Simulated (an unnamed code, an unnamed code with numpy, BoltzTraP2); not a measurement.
# Mg3PN (invented, started as antiperovskite): band edges, effective masses and transport, part 3 of 4

Aim: where do the bands of Mg3PN (invented, started as antiperovskite) have their extrema, how heavy are electrons and holes, and what Seebeck coefficient follows?

unnamed code; DFT LDA, scalar-relativistic, plane waves, PAW.

So far, gap on the ground-state mesh (eV): step 2 (a first look on a coarse mesh) 1.27; step 3 (relaxing cell and atoms, k-mesh 6×6×6) 1.67; step 4 (relaxing cell and atoms, k-mesh 8×8×8, smearing width 0.02 eV) 1.67; step 7 (k-mesh 8×8×8, smearing width 0.01 eV, other band count) 1.67.

### Step 8. Boltzmann transport at constant relaxation time

Boltzmann transport with one relaxation time: doping only moves the chemical potential, and τ drops out of the Seebeck and Hall coefficients.

This step: DFT LDA, scalar-relativistic, plane waves, PAW (unnamed code with numpy post-processing).

Numbers from this step:

* hole density-of-states mass at 300 K: 1.55 m_e, all valleys
* electron density-of-states mass at 300 K: 0.962 m_e, all valleys; rough where light
* gap used: 1.675 eV

Rigid bands, constant relaxation time; rows that the mesh does not resolve are left out; x, y and z agree. Transport, by row, the first 40 of 48 rows:

```
T (K)  doping (cm^-3, + holes)  mu - E_VBM (eV)  S x (uV/K)  sigma/tau x (1/(Ω m s))  kappa_e/tau x (W/(m K s))  S² sigma/tau x (W/(m K² s))  R_H, B along z (cm³/C)  Lorenz number (1e-8 V²/K²)  conductivity mass (m_e)  minority/majority carriers  mean S with tau ~ 1/DOS (uV/K)
  300                 -1.00e21            2.062       -31.9                  7.26e19                    5.21e14                      7.41e10                -0.00413                        2.39                    0.388                    1.10e-36                           -11.8
  300                 -3.00e20            1.879       -63.9                  2.34e19                    1.67e14                      9.57e10                 -0.0147                        2.37                    0.361                    4.30e-33                           -26.3
  300                 -1.00e20            1.771      -100.6                  7.25e18                    5.12e13                      7.33e10                 -0.0528                        2.35                    0.389                    8.70e-31                           -62.6
  300                 -3.00e19            1.698      -183.8                  1.93e18                    1.18e13                      6.52e10                  -0.209                        2.04                    0.438                    4.80e-29                          -151.4
  300                 -1.00e19            1.658      -276.6                  6.03e17                    3.48e12                      4.61e10                  -0.666                        1.92                    0.467                    6.80e-28                            -246
  300                 -3.00e18            1.623      -380.4                  1.76e17                    9.94e11                      2.55e10                   -2.27                        1.88                     0.48                    8.80e-27                          -350.5
  300                 -1.00e18            1.593      -475.1                  5.82e16                    3.27e11                      1.31e10                   -6.85                        1.87                    0.484                    8.30e-26                          -445.5
  300                 -1.00e17            1.534      -673.6                  5.80e15                    3.24e10                       2.63e9                   -68.7                        1.86                    0.486                    8.40e-24                          -644.1
  300                  1.00e17           0.1599       740.2                  3.80e15                    2.02e10                       2.08e9                    92.9                        1.77                    0.742                    8.40e-24                           703.6
  300                  1.00e18           0.1002       541.8                  3.80e16                    2.02e11                      1.12e10                    9.28                        1.77                    0.741                    8.40e-26                           505.3
  300                  3.00e18           0.0714       447.3                  1.14e17                    6.09e11                      2.28e10                    3.09                        1.78                    0.741                    9.10e-27                           410.8
  300                  1.00e19           0.0387       344.2                  3.82e17                    2.05e12                      4.52e10                   0.924                        1.79                    0.738                    7.80e-28                           307.8
  300                  3.00e19            0.006       251.4                  1.16e18                    6.35e12                      7.31e10                   0.305                        1.83                    0.731                    7.30e-29                           215.4
  300                  1.00e20          -0.0401       155.7                  3.92e18                    2.28e13                      9.50e10                  0.0894                        1.94                     0.72                    3.70e-30                           120.2
  300                  3.00e20          -0.1072        85.5                  1.15e19                    7.41e13                      8.44e10                  0.0287                        2.14                    0.733                    9.10e-32                              51
  300                  1.00e21          -0.2353        41.9                  3.23e19                    2.31e14                      5.68e10                  0.0084                        2.38                    0.872                    1.90e-34                            10.2
  600                 -1.00e21            2.053         -64                  7.13e19                    9.90e14                      2.92e11                 -0.0042                        2.31                    0.395                    7.50e-19                           -25.9
  600                 -3.00e20            1.862      -116.8                  2.29e19                    3.09e14                      3.13e11                 -0.0147                        2.25                    0.369                    1.00e-16                           -58.8
  600                 -1.00e20            1.746      -181.6                  7.39e18                    1.00e14                      2.44e11                 -0.0491                        2.26                    0.381                    2.80e-15                            -119
  600                 -3.00e19            1.657      -273.5                  2.12e18                    2.78e13                      1.58e11                  -0.178                        2.19                    0.399                    5.30e-14                          -214.5
  600                 -1.00e19            1.592      -365.5                  6.92e17                    8.94e12                      9.24e10                  -0.548                        2.15                    0.407                    5.60e-13                          -307.9
  600                 -3.00e18            1.526      -468.4                  2.06e17                    2.64e12                      4.52e10                   -1.85                        2.14                    0.411                    6.60e-12                          -411.3
  600                 -1.00e18            1.469      -562.9                  6.84e16                    8.78e11                      2.17e10                   -5.56                        2.14                    0.412                    6.00e-11                          -505.9
  600                 -1.00e17            1.349      -761.2                  6.84e15                    8.76e10                       3.96e9                   -55.7                        2.14                    0.412                     6.00e-9                          -704.3
  600                  1.00e17           0.3708       824.5                  3.73e15                    4.06e10                       2.54e9                    88.6                        1.81                    0.755                     6.00e-9                           774.1
  600                  1.00e18           0.2517       626.2                  3.73e16                    4.06e11                      1.46e10                    8.86                        1.81                    0.755                    6.00e-11                           575.8
  600                  3.00e18           0.1946       531.6                  1.12e17                    1.22e12                      3.16e10                    2.95                        1.81                    0.755                    6.70e-12                           481.2
  600                  1.00e19           0.1313       428.2                  3.73e17                    4.07e12                      6.84e10                   0.885                        1.82                    0.755                    5.90e-13                           377.7
  600                  3.00e19           0.0715       334.7                  1.12e18                    1.23e13                      1.25e11                   0.294                        1.84                    0.757                    6.20e-14                             284
  600                  1.00e20         -8.00e-4         235                  3.70e18                    4.21e13                      2.04e11                  0.0876                         1.9                    0.762                    4.60e-15                           183.6
  600                  3.00e20          -0.0843       152.6                  1.07e19                    1.32e14                      2.49e11                  0.0287                        2.05                    0.789                    3.00e-16                            99.4
  600                  1.00e21          -0.2195          89                  3.10e19                    4.53e14                      2.46e11                 0.00846                        2.44                    0.909                    6.60e-18                            30.6
  900                 -1.00e21            2.037       -94.4                  6.97e19                    1.41e15                      6.21e11                -0.00428                        2.25                    0.404                    9.90e-13                           -42.1
  900                 -3.00e20            1.834      -160.5                  2.23e19                    4.34e14                      5.74e11                 -0.0147                        2.16                    0.379                    4.50e-11                           -92.1
  900                 -1.00e20            1.704      -237.7                  7.38e18                    1.44e14                      4.17e11                 -0.0469                        2.16                    0.382                    7.30e-10                          -164.3
  900                 -3.00e19            1.591      -334.4                  2.18e18                    4.22e13                      2.44e11                  -0.162                        2.15                    0.388                     1.00e-8                          -261.2
  900                 -1.00e19              1.5      -427.1                  7.22e17                    1.39e13                      1.32e11                  -0.494                        2.15                     0.39                     1.00e-7                          -354.2
  900                 -3.00e18            1.405      -530.2                  2.16e17                    4.17e12                      6.07e10                   -1.65                        2.14                    0.391                     1.10e-6                          -457.4
  900                 -1.00e18            1.319      -624.7                  7.19e16                    1.39e12                      2.81e10                   -4.97                        2.15                    0.392                     1.00e-5                          -551.9
  900                 -1.00e17             1.14      -821.8                  7.20e15                    1.56e11                       4.86e9                   -49.6                        2.41                    0.392                       0.001                          -749.8
```

Mean of the diagonal. The Seebeck coefficient by p-type doping:

```
p-type doping (cm^-3)  300 K (μV/K)  600 K (μV/K)  900 K (μV/K)
               1.0e17           740           824           883
               1.0e18           542           626           690
               3.0e18           447           532           596
               1.0e19           344           428           492
               3.0e19           251           335           398
               1.0e20           156           235           298
               3.0e20          85.5           153           214
               1.0e21          41.9            89           144
```

Table of density of states by energy, zero at the valence-band maximum; read off at these points:

```
energy (eV)  density of states (states/eV/cell)
      -1.50                                2.23
      -1.40                                2.04
      -1.30                                2.09
      -1.20                                2.20
      -1.10                                2.98
      -1.00                                2.98
      -0.90                                2.86
      -0.80                                3.10
      -0.70                                4.11
      -0.64                                6.24
      -0.60                                5.41
      -0.50                                1.63
      -0.40                               0.874
      -0.30                               0.665
      -0.20                               0.425
      -0.10                               0.227
       0.00                               0.045
       0.10                                   0
       0.20                                   0
       0.30                                   0
       0.40                                   0
       0.50                                   0
       0.60                                   0
       0.70                                   0
       0.80                                   0
       0.90                                   0
       1.00                                   0
       1.10                                   0
       1.20                                   0
       1.30                                   0
       1.40                                   0
       1.50                                   0
       1.60                                   0
       1.70                              0.0630
       1.80                               0.092
       1.90                               0.219
       2.00                               0.347
       2.10                               0.364
       2.20                               0.463
       2.30                               0.664
       2.40                               0.690
       2.50                               0.962
       2.60                                1.08
       2.70                                1.42
       2.80                                1.59
       2.90                                2.10
       3.00                                2.42
       3.10                                2.78
```

Settings: bands on 12×12×12 points, 599 star functions (5 a point), sums on 77×77×77; no shift of the gap.

Measured cost of this study's runs, whether or not they are used above (unnamed code, LDA, Mg3PN, 5 atoms, cutoff 420 eV), all on 4 threads of Intel Xeon Platinum 8488C (Sapphire Rapids), shared host:

| run | k-mesh | dense mesh | runs | wall time |
| --- | --- | --- | --- | --- |
| SCF | 4×4×4 | – | 1 | 0.45 s |
| cell relaxation | 6×6×6 | – | 1 | 2.6 s |
| cell relaxation | 8×8×8 | – | 2 | 1.4 to 2.5 s each |
| SCF | 8×8×8 | – | 1 | 0.96 s |
| SCF, dense-mesh levels and bands, from a saved state | 8×8×8 | 12×12×12 | 1 | 2.1 s |
| SCF and states at listed k-points, from a saved state | 8×8×8 | – | 1 | 3.1 s |

(Part 3 of 4 ends here.)

[Launcher and loader lines and one remark on files are left out of these logs.]

[Logs are printed without paths, hosts, clocks, repeated set-up lines and the standing remarks that a program may print on its own settings, such as how far it seeks lower states.]

[Hosts, paths, dates, database ids (printed as entryN), source tags and the programs' standing remarks are cut or masked in the printed files.]
